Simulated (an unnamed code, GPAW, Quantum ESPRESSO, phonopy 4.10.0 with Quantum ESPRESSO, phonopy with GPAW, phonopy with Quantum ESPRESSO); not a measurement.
## Li3Si (Pm-3m): what a setting does to phonons from forces

Which setting is enough for the force constants of Li3Si (Pm-3m)?

Program: Quantum ESPRESSO 7.5. Level of theory: DFT LDA, scalar-relativistic, plane waves, JTH PAW pseudopotentials (first level). Results are calculated unless marked as measured.

The structure was built from a prototype and need not be the compound's stable phase.

## 1. The structure

It takes space group Pm-3m (No. 221, cubic). The conventional cell has a = 4.215 Å, b = 4.215 Å, c = 4.215 Å, α = 90.00°, β = 90.00°, γ = 90.00°. Si has 12 Li at 2.98 Å nearest. Nearest to Li lie 4 Si at 2.98 Å and 8 Li at 2.98 Å. Farther neighbours are not listed.

## 2. A first look

A cheap run with smearing and empty bands tells whether the crystal has a gap, which sets the smearing width and the k meshes later on.

This step: DFT PBEsol, scalar-relativistic, plane waves, PAW; PAW set soft_1 (unnamed code).

input.yaml reads:

```yaml
crystal:
  lattice:
    - [4.21491297, 0.0, 0.0]
    - [0.0, 4.21491297, 0.0]
    - [0.0, 0.0, 4.21491297]
  atoms:
    - { symbol: Si, position: [0.0, 0.0, 0.0] }
    - { symbol: Li, position: [0.0, 0.5, 0.5] }
    - { symbol: Li, position: [0.5, 0.0, 0.5] }
    - { symbol: Li, position: [0.5, 0.5, 0.0] }
kpoints:
  mp_grid: { grid: [4, 4, 4] }
hamiltonian:
  xc: pbesol
  pseudopotentials: { kind: paw, paw: { folder: soft_1 }, xc_functional: pbe }
scf:
  occupations: { method: gaussian, width: 0.1 }
output:
  forces: true
  stress: true
  eigenvalues: true
```

Run with:

```
$ dft run input.yaml --threads 2 --pin off --max-ram 5120MiB --backend cpu --events-out ev --progress --plain --runs-dir out
```

Numbers of over 12 decimals in the logs are rounded to 6 here.

The log of the run:

```text
Engine: dft, x86_64-unknown-linux-gnu
Pseudopotentials: kind: paw
Pseudopotential: Si, paw, valence charge 4, recommended cutoff 420 eV (normal), soft_1/Si.paw
Pseudopotential: Li, paw, valence charge 3, recommended cutoff 420 eV (normal), soft_1/Li.paw
Functional definition: PBEsol
  exchange = pbesol_x
  correlation = pbesol_c
Crystal: 4 atoms, lattice volume = 74.880 Å³
Basis set: ecut = 420 eV, 1419 PW (Γ), exchange–correlation on 60×60×60 points (8 copies of the dense FFT grid, shifted against one another)
Bands: 11, of which v1, the nominal top of the filled ones, is band 7 counted from 1 (6 counted from 0)
Symmetry: 48 space group operations
Space group: Pm-3m (ITA 221), of the structure as read, at distance tolerance 4.2e-5 Å
k-points: 10 of 64
Non-local potential: Si, projectors of the file, l = 0: 2, l = 1: 2, l = 2: 1
Non-local potential: Li, projectors of the file, l = 0: 3, l = 1: 2, l = 2: 1
[...]
E_smearing   = -0.009563  (= −TS)
  E_closure    = 0.000000  (closes the sum)
  Σ components = -1230.759630   (vs F -1230.759630, Δ=0.00e0)
--- Forces (eV/Å), atoms counted from 1 ---
  atom   1  Si    -0.00000000     0.00000000     0.00000000
  atom   2  Li     0.00000000    -0.00000000     0.00000000
  atom   3  Li     0.00000000    -0.00000000    -0.00000000
  atom   4  Li     0.00000000     0.00000000    -0.00000000
  max |Σ_I F_I| component: 1.38e-29 eV/Å
--- Stress (GPa, compression-positive) ---
       -5.057748       0.000000       0.000000
        0.000000      -5.057748       0.000000
        0.000000       0.000000      -5.057748
  P = ⅓ Tr σ = -5.0577 GPa (-50.577 kbar)
--- Band table (eV; the first three rows and the last of 10) ---
  k-point 0: bands = [... 3 lower, -5.0914, 2.1737, 2.1737, 2.1737, 3.5110, 6.4847, 6.4847, 8.9798]
  k-point 1: bands = [... 3 lower, -4.8495, 0.4094, 2.5629, 2.5629, 4.5146, 6.3115, 7.2267, 7.2267]
  k-point 2: bands = [... 3 lower, -4.5399, -0.6770, 3.1775, 3.1775, 5.5082, 5.7369, 5.7369, 6.0200]
  k-point 9: bands = [... 3 lower, -3.2429, 0.5415, 0.5415, 0.5415, 2.4782, 5.1553, 5.1553, 5.1553]
[key lines of the parts left out:]
SCF converged after 6 iterations
Free energy (F): -1230.759630 eV
Fermi energy:    2.520189 eV
```

The job ended after 0.52 s (2 threads of Intel Xeon at 2.70GHz, shared host; peak memory 0.3 GiB).

Numbers from this step:

- pressure: -5.058 GPa
- volume per atom: 18.72 Å³
- gap on the k-mesh: 0 eV

No gap opens on this mesh, so smearing is kept; the start stands at -5.1 GPa.

## 3. The level's own cell, Quantum ESPRESSO LDA

A level has its own equilibrium cell, which is sought here; levels that aren't relaxed below take the first one's cell. Plane waves with JTH PAW potentials: the basis doesn't move with the atoms and converges with the cutoff.

This step: DFT LDA, scalar-relativistic, plane waves, JTH PAW pseudopotentials (Quantum ESPRESSO 7.5).

relax.py reads:

```python
import os
import numpy as np
from ase.io import read, write
from ase.calculators.espresso import Espresso, EspressoProfile
from ase.constraints import FixSymmetry
from ase.optimize import BFGS
from ase.filters import FrechetCellFilter

def calculator(label):
    return Espresso(profile=EspressoProfile(command='mpirun -n 2 pw.x -nk 2', pseudo_dir=os.path.abspath('pseudo')), directory=label,
                    pseudopotentials={'Si': 'Si.upf', 'Li': 'Li.upf'}, kpts=(10, 10, 10),
                    input_data=dict(ecutwfc=68.0, ecutrho=340.0, occupations='smearing', smearing='fd', degauss=0.00735, conv_thr=1e-10,
                                    mixing_beta=0.7, electron_maxstep=200, tprnfor=True, tstress=True))

atoms = read('POSCAR')
atoms.set_constraint(FixSymmetry(atoms, symprec=1e-3))
atoms.calc = calculator('relax')
opt = BFGS(FrechetCellFilter(atoms), trajectory='relax.traj')
if not opt.run(fmax=0.002, steps=80):
    raise RuntimeError('relaxation not converged')
print('cell', atoms.cell.cellpar().round(4), 'volume per atom', round(atoms.get_volume() / len(atoms), 4))
```

POSCAR reads:

```
Si Li
 1.0000000000000000
     4.2149129700000003    0.0000000000000000    0.0000000000000000
     0.0000000000000000    4.2149129700000003    0.0000000000000000
     0.0000000000000000    0.0000000000000000    4.2149129700000003
 Si  Li 
   1   3
Direct
  0.0000000000000000  0.0000000000000000  0.0000000000000000
  0.0000000000000000  0.5000000000000000  0.5000000000000000
  0.5000000000000000  0.0000000000000000  0.5000000000000000
  0.5000000000000000  0.5000000000000000  0.0000000000000000
```

Run with:

```
$ python relax.py
```

The log of the run:

```text
[clock times left out]
Step          Energy          fmax
BFGS:    0    -1212.496678        0.680366
BFGS:    1    -1212.516301        0.666194
BFGS:    2    -1212.818231        0.324685
BFGS:    3    -1212.888093        0.095622
BFGS:    4    -1212.893708        0.008774
BFGS:    5    -1212.893754        0.000210
cell [ 3.8519  3.8519  3.8519 90.     90.     90.    ] volume per atom 14.2879
```

The steps of the relaxation:

```tsv
step	energy less that of the first step (eV)	volume (Å³)
1	0.0000	74.88
2	-0.0196	74.34
3	-0.3216	63.98
4	-0.3914	55.48
5	-0.3970	57.31
6	-0.3971	57.15
```

```tsv
conventional cell, symmetrised	before	after	change
a (Å)	4.215	3.852	-8.6 %
b (Å)	4.215	3.852	-8.6 %
c (Å)	4.215	3.852	-8.6 %
volume (Å³/atom)	18.72	14.29	-23.7 %
```

The relaxed structure:

```cif
data_structure
_symmetry_space_group_name_H-M 'P 1'
_symmetry_Int_Tables_number 1
_cell_length_a 3.8519
_cell_length_b 3.8519
_cell_length_c 3.8519
_cell_angle_alpha 90.000
_cell_angle_beta 90.000
_cell_angle_gamma 90.000
_cell_volume 57.15
loop_
_atom_site_label
_atom_site_type_symbol
_atom_site_fract_x
_atom_site_fract_y
_atom_site_fract_z
_atom_site_occupancy
Si1 Si 0.00000 0.00000 0.00000 1
Li2 Li 0.00000 0.50000 0.50000 1
Li3 Li 0.50000 0.00000 0.50000 1
Li4 Li 0.50000 0.50000 0.00000 1
```

Numbers from this step:

```yaml
volume_per_atom: 14.29 Å³
```

The cutoff is raised for this step, since the stress converges more slowly than the forces and a low one would shrink the cell.

## 4. Displaced cells, Quantum ESPRESSO LDA (own cell)

At the zone centre all cells move alike, so single atoms of the unit cell are moved, by 0.02 Å along the few directions that symmetry leaves unlike. A plane-wave run of another program serves as the yardstick of the series.

forces.py reads:

```python
import os
import numpy as np
from ase.io import read, write
from ase.calculators.espresso import Espresso, EspressoProfile
from glob import glob

def calculator(label):
    return Espresso(profile=EspressoProfile(command='mpirun -n 2 pw.x -nk 2', pseudo_dir=os.path.abspath('pseudo')), directory=label,
                    pseudopotentials={'Si': 'Si.upf', 'Li': 'Li.upf'}, kpts=(10, 10, 10),
                    input_data=dict(ecutwfc=50.0, ecutrho=250.0, occupations='smearing', smearing='fd', degauss=0.00735, conv_thr=1e-10,
                                    mixing_beta=0.7, electron_maxstep=200, tprnfor=True, tstress=False))

forces = []
for name in sorted(glob('POSCAR-*')):
    atoms = read(name, format='vasp')
    atoms.calc = calculator(name.replace('POSCAR', 'disp'))
    forces.append(atoms.get_forces())
    print(name, 'energy', round(atoms.get_potential_energy(), 6), 'eV  largest force', round(float(abs(forces[-1]).max()), 5), 'eV/A', flush=True)
np.save('forces.npy', np.array(forces))
```

POSCAR reads:

```
Si Li
 1.0000000000000000
     3.8519061000000017    0.0000000000000000    0.0000000000000000
     0.0000000000000000    3.8519061000000017    0.0000000000000000
     0.0000000000000000    0.0000000000000000    3.8519061000000017
 Si  Li 
   1   3
Direct
  0.0000000000000000  0.0000000000000000  0.0000000000000000
  0.0000000000000000  0.5000000000000000  0.5000000000000000
  0.5000000000000000  0.0000000000000000  0.5000000000000000
  0.5000000000000000  0.5000000000000000  0.0000000000000000
```

displace.py reads:

```python
import phonopy
from phonopy.interface.calculator import read_crystal_structure, write_supercells_with_displacements

cell, info = read_crystal_structure('POSCAR', interface_mode='vasp')
ph = phonopy.Phonopy(cell, supercell_matrix=[1, 1, 1], primitive_matrix='P')
ph.generate_displacements(distance=0.02)
write_supercells_with_displacements('vasp', ph.supercell, ph.supercells_with_displacements)
ph.save('phonopy_disp.yaml')
print(len(ph.supercells_with_displacements), 'displaced supercells of', len(ph.supercell), 'atoms')
```

Run with:

```
$ python displace.py
$ python forces.py
```

The log of the run:

```text
POSCAR-001 energy -1212.880313 eV  largest force 0.06587 eV/A
POSCAR-002 energy -1212.880344 eV  largest force 0.04751 eV/A
```

The largest force components lie between 0.048 and 0.066 eV/Å. The forces are taken at 50 Ry, well under the cutoff of the relaxation, so they carry a larger basis error.

## 5. From forces to phonons, Quantum ESPRESSO LDA (own cell)

Forces over shifts give the constants, symmetry fills in the rest, and the drift of the forces is removed so that the acoustic modes vanish at Γ.

phonons.py reads:

```python
import numpy as np
import phonopy

ph = phonopy.load('phonopy_disp.yaml', produce_fc=False, is_nac=False)
f = np.load('forces.npy')
ph.forces = f - f.mean(axis=1, keepdims=True)
ph.produce_force_constants()
ph.symmetrize_force_constants()
ph.run_qpoints([[0, 0, 0]])
print('THz', np.round(ph.qpoints.frequencies[0], 3))
ph.set_irreps([0, 0, 0], degeneracy_tolerance=0.05)
ph.show_irreps()
```

Run with:

```
$ python phonons.py
```

The log of the run:

```text
THz [ 0.     0.     0.     7.988  7.988  7.988 10.274 10.274 10.274 13.538
 13.538 13.538]

-------------------------------
  Irreducible representations
-------------------------------
q-point: [0. 0. 0.]
Point group: m-3m
Point group at q-point: m-3m

Original rotation matrices:

     1         2         3         4         5         6
 --------  --------  --------  --------  --------  --------
  1  0  0  -1  0  0   0 -1  0   0  1  0  -1  0  0   1  0  0
  0  1  0   0 -1  0   1  0  0  -1  0  0   0 -1  0   0  1  0
  0  0  1   0  0 -1   0  0  1   0  0 -1   0  0  1   0  0 -1

     7         8         9        10        11        12
 --------  --------  --------  --------  --------  --------
  0  1  0   0 -1  0   1  0  0  -1  0  0   0 -1  0   0  1  0
 -1  0  0   1  0  0   0 -1  0   0  1  0  -1  0  0   1  0  0
  0  0  1   0  0 -1   0  0 -1   0  0  1   0  0 -1   0  0  1

    13        14        15        16        17        18
 --------  --------  --------  --------  --------  --------
 -1  0  0   1  0  0   0  1  0   0 -1  0   0  0  1   0  0 -1
  0  1  0   0 -1  0   1  0  0  -1  0  0   1  0  0  -1  0  0
  0  0 -1   0  0  1   0  0 -1   0  0  1   0  1  0   0 -1  0

    19        20        21        22        23        24
 --------  --------  --------  --------  --------  --------
  0  0  1   0  0 -1   0  0  1   0  0 -1   0  0  1   0  0 -1
  0 -1  0   0  1  0  -1  0  0   1  0  0   0  1  0   0 -1  0
  1  0  0  -1  0  0   0 -1  0   0  1  0  -1  0  0   1  0  0

    25        26        27        28        29        30
 --------  --------  --------  --------  --------  --------
  0  0 -1   0  0  1   0  0 -1   0  0  1   0  0 -1   0  0  1
  1  0  0  -1  0  0   0 -1  0   0  1  0  -1  0  0   1  0  0
  0 -1  0   0  1  0  -1  0  0   1  0  0   0  1  0   0 -1  0

    31        32        33        34        35        36
 --------  --------  --------  --------  --------  --------
  0  0 -1   0  0  1   0  1  0   0 -1  0   1  0  0  -1  0  0
[...]
37        38        39        40        41        42
 --------  --------  --------  --------  --------  --------
[...]
43        44        45        46        47        48
 --------  --------  --------  --------  --------  --------
[...]
Transformation matrix:

 1.000  0.000  0.000
 0.000  1.000  0.000
 0.000  0.000  1.000

Rotation matrices after transformation matrix:

     E         i        C4        S4       C4^2       sgh
 --------  --------  --------  --------  --------  --------
[...]
C4        S4       C4^2       sgh       C2        sgd
 --------  --------  --------  --------  --------  --------
[...]
C4^2       sgh       C2        sgd       C3        S6
 --------  --------  --------  --------  --------  --------
[...]
C2        sgd       C3        S6        C4        S4
 --------  --------  --------  --------  --------  --------
[...]
C3        S6        C2        sgd       C3        S6
 --------  --------  --------  --------  --------  --------
[...]
C4        S4        C3        S6        C4        S4
 --------  --------  --------  --------  --------  --------
[...]
0  1  0   0 -1  0   0  0  1   0  0 -1   0  0  1   0  0 -1
  1  0  0  -1  0  0   1  0  0  -1  0  0   0 -1  0   0  1  0

    C3        S6        C2        sgd       C3        S6
 --------  --------  --------  --------  --------  --------
  0 -1  0   0  1  0  -1  0  0   1  0  0   0 -1  0   0  1  0
  0  0  1   0  0 -1   0  0  1   0  0 -1   0  0 -1   0  0  1
 -1  0  0   1  0  0   0  1  0   0 -1  0   1  0  0  -1  0  0

    C2        sgd       C3        S6        C4        S4
 --------  --------  --------  --------  --------  --------
 -1  0  0   1  0  0   0  1  0   0 -1  0   1  0  0  -1  0  0
  0  0 -1   0  0  1   0  0 -1   0  0  1   0  0 -1   0  0  1
  0 -1  0   0  1  0  -1  0  0   1  0  0   0  1  0   0 -1  0

Character table:

  1 (  -0.000): T1u
    ( 3,   0.0) ( 3, 180.0) ( 1,   0.0) ( 1, 180.0) ( 1, 180.0) ( 1,   0.0)
    ( 1,   0.0) ( 1, 180.0) ( 1, 180.0) ( 1,   0.0) ( 1, 180.0) ( 1,   0.0)
    ( 1, 180.0) ( 1,   0.0) ( 1, 180.0) ( 1,   0.0) ( 0,   0.0) ( 0,   0.0)
    ( 1, 180.0) ( 1,   0.0) ( 0,   0.0) ( 0,   0.0) ( 1,   0.0) ( 1, 180.0)
    ( 0,   0.0) ( 0,   0.0) ( 1, 180.0) ( 1,   0.0) ( 0,   0.0) ( 0,   0.0)
    ( 1,   0.0) ( 1, 180.0) ( 0,   0.0) ( 0,   0.0) ( 1,   0.0) ( 1, 180.0)
    ( 0,   0.0) ( 0,   0.0) ( 1, 180.0) ( 1,   0.0) ( 0,   0.0) ( 0,   0.0)
    ( 1, 180.0) ( 1,   0.0) ( 0,   0.0) ( 0,   0.0) ( 1,   0.0) ( 1, 180.0)

  4 (   7.988): T1u
    ( 3,   0.0) ( 3, 180.0) ( 1,   0.0) ( 1, 180.0) ( 1, 180.0) ( 1,   0.0)
    ( 1,   0.0) ( 1, 180.0) ( 1, 180.0) ( 1,   0.0) ( 1, 180.0) ( 1,   0.0)
    ( 1, 180.0) ( 1,   0.0) ( 1, 180.0) ( 1,   0.0) ( 0,   0.0) ( 0,   0.0)
    ( 1, 180.0) ( 1,   0.0) ( 0,   0.0) ( 0,   0.0) ( 1,   0.0) ( 1, 180.0)
    ( 0,   0.0) ( 0,   0.0) ( 1, 180.0) ( 1,   0.0) ( 0,   0.0) ( 0,   0.0)
    ( 1,   0.0) ( 1, 180.0) ( 0,   0.0) ( 0,   0.0) ( 1,   0.0) ( 1, 180.0)
    ( 0,   0.0) ( 0,   0.0) ( 1, 180.0) ( 1,   0.0) ( 0,   0.0) ( 0,   0.0)
    ( 1, 180.0) ( 1,   0.0) ( 0,   0.0) ( 0,   0.0) ( 1,   0.0) ( 1, 180.0)

  7 (  10.274): T2u
[...]
10 (  13.538): T1u
    ( 3,   0.0) ( 3, 180.0) ( 1,   0.0) ( 1, 180.0) ( 1, 180.0) ( 1,   0.0)
    ( 1,   0.0) ( 1, 180.0) ( 1, 180.0) ( 1,   0.0) ( 1, 180.0) ( 1,   0.0)
    ( 1, 180.0) ( 1,   0.0) ( 1, 180.0) ( 1,   0.0) ( 0,   0.0) ( 0,   0.0)
    ( 1, 180.0) ( 1,   0.0) ( 0,   0.0) ( 0,   0.0) ( 1,   0.0) ( 1, 180.0)
    ( 0,   0.0) ( 0,   0.0) ( 1, 180.0) ( 1,   0.0) ( 0,   0.0) ( 0,   0.0)
    ( 1,   0.0) ( 1, 180.0) ( 0,   0.0) ( 0,   0.0) ( 1,   0.0) ( 1, 180.0)
    ( 0,   0.0) ( 0,   0.0) ( 1, 180.0) ( 1,   0.0) ( 0,   0.0) ( 0,   0.0)
    ( 1, 180.0) ( 1,   0.0) ( 0,   0.0) ( 0,   0.0) ( 1,   0.0) ( 1, 180.0)
```

Worked out from the results:

* highest optical zone-centre mode (no LO-TO term): 451.6 cm⁻¹
* lowest optical zone-centre mode: 266.4 cm⁻¹

No LO-TO term; unit eigenvectors of the mass-weighted matrix. Modes at Γ, with each element's share of the kinetic energy:

```tsv
mode	frequency (cm⁻¹)	symmetry	Si %	Li %
1	0.0	T1u	57	43
2	0.0	T1u	57	43
3	0.0	T1u	57	43
4	266.4	T1u	41	59
5	266.4	T1u	41	59
6	266.4	T1u	41	59
7	342.7	T2u	0	100
8	342.7	T2u	0	100
9	342.7	T2u	0	100
10	451.6	T1u	1	99
11	451.6	T1u	1	99
12	451.6	T1u	1	99
```

Displacements in mode 4 (266.4 cm⁻¹), the largest set to 1:
```
Si1  0.00  0.21  0.56
Li2  0.00 -0.24 -0.63
Li3  0.00 -0.37 -0.63
Li4  0.00 -0.24 -1.00
```

Displacements in mode 11 (451.6 cm⁻¹), the largest set to 1:
```
Si1  0.08  0.00  0.00
Li2  1.00  0.00  0.00
Li3 -0.65  0.00  0.00
Li4 -0.65  0.00  0.00
```

The lowest optical mode at Γ lies at 266 cm⁻¹.

## 6. Displaced cells, basis dzp

Each added shell lets the density follow the moving atom better, at a higher cost. Atomic orbitals (dzp) on a grid make a smaller and less complete basis than plane waves.

This step: DFT LDA, scalar-relativistic, numerical atomic orbitals (dzp), GPAW PAW setups (GPAW 26.7.0).

forces.py reads:

```python
import os
import numpy as np
from ase.io import read, write
from gpaw import GPAW, FermiDirac
from glob import glob
from ase.parallel import parprint, world

def calculator(label):
    return GPAW(mode='lcao', basis='dzp', h=0.14, xc='LDA', kpts={'size': (12, 12, 12), 'gamma': True},
                occupations=FermiDirac(0.1), convergence={'density': 1e-7}, maxiter=200, txt=label + '.txt')

forces = []
for name in sorted(glob('POSCAR-*')):
    atoms = read(name, format='vasp')
    atoms.calc = calculator(name.replace('POSCAR', 'disp'))
    forces.append(atoms.get_forces())
    parprint(name, 'energy', round(atoms.get_potential_energy(), 6), 'eV  largest force', round(float(abs(forces[-1]).max()), 5), 'eV/A', flush=True)
if world.rank == 0:
    np.save('forces.npy', np.array(forces))
```

POSCAR is that of step 4.

displace.py is that of step 4.

Run with:

```
$ python displace.py
$ mpirun -n 2 gpaw python forces.py
```

The log of the run:

```text

```

The run was cut off at its time limit.

The time allotted to this level ran out, so this level gives no phonons.

## 7. Forces on displaced atoms, basis sz(dzp)

Atomic orbitals (sz(dzp)) on a grid make a smaller and less complete basis than plane waves.

This step: DFT LDA, scalar-relativistic, numerical atomic orbitals (sz(dzp)), GPAW PAW setups (GPAW 26.7.0).

forces.py: that of step 6 with these lines changed.

```diff
@@ -8,3 +8,3 @@
 def calculator(label):
-    return GPAW(mode='lcao', basis='dzp', h=0.14, xc='LDA', kpts={'size': (12, 12, 12), 'gamma': True},
+    return GPAW(mode='lcao', basis='sz(dzp)', h=0.14, xc='LDA', kpts={'size': (12, 12, 12), 'gamma': True},
                 occupations=FermiDirac(0.1), convergence={'density': 1e-7}, maxiter=200, txt=label + '.txt')
```

POSCAR is that of step 6.

displace.py is that of step 6.

The log of the run:

```text
POSCAR-001 energy -9.178144 eV  largest force 0.10082 eV/A
POSCAR-002 energy -9.178355 eV  largest force 0.06113 eV/A
```

The largest force components lie between 0.061 and 0.10 eV/Å.

[end of part 1 of 2]

[Host names and launcher messages were left out of these logs when they were recorded.]

[Logs are printed without paths, hosts, clocks, repeated set-up lines and the standing remarks that a program may print on its own settings, such as how far it seeks lower states.]

[Hosts, paths, dates, database ids (printed as entryN), source tags and the programs' standing remarks are cut or masked in the printed files.]
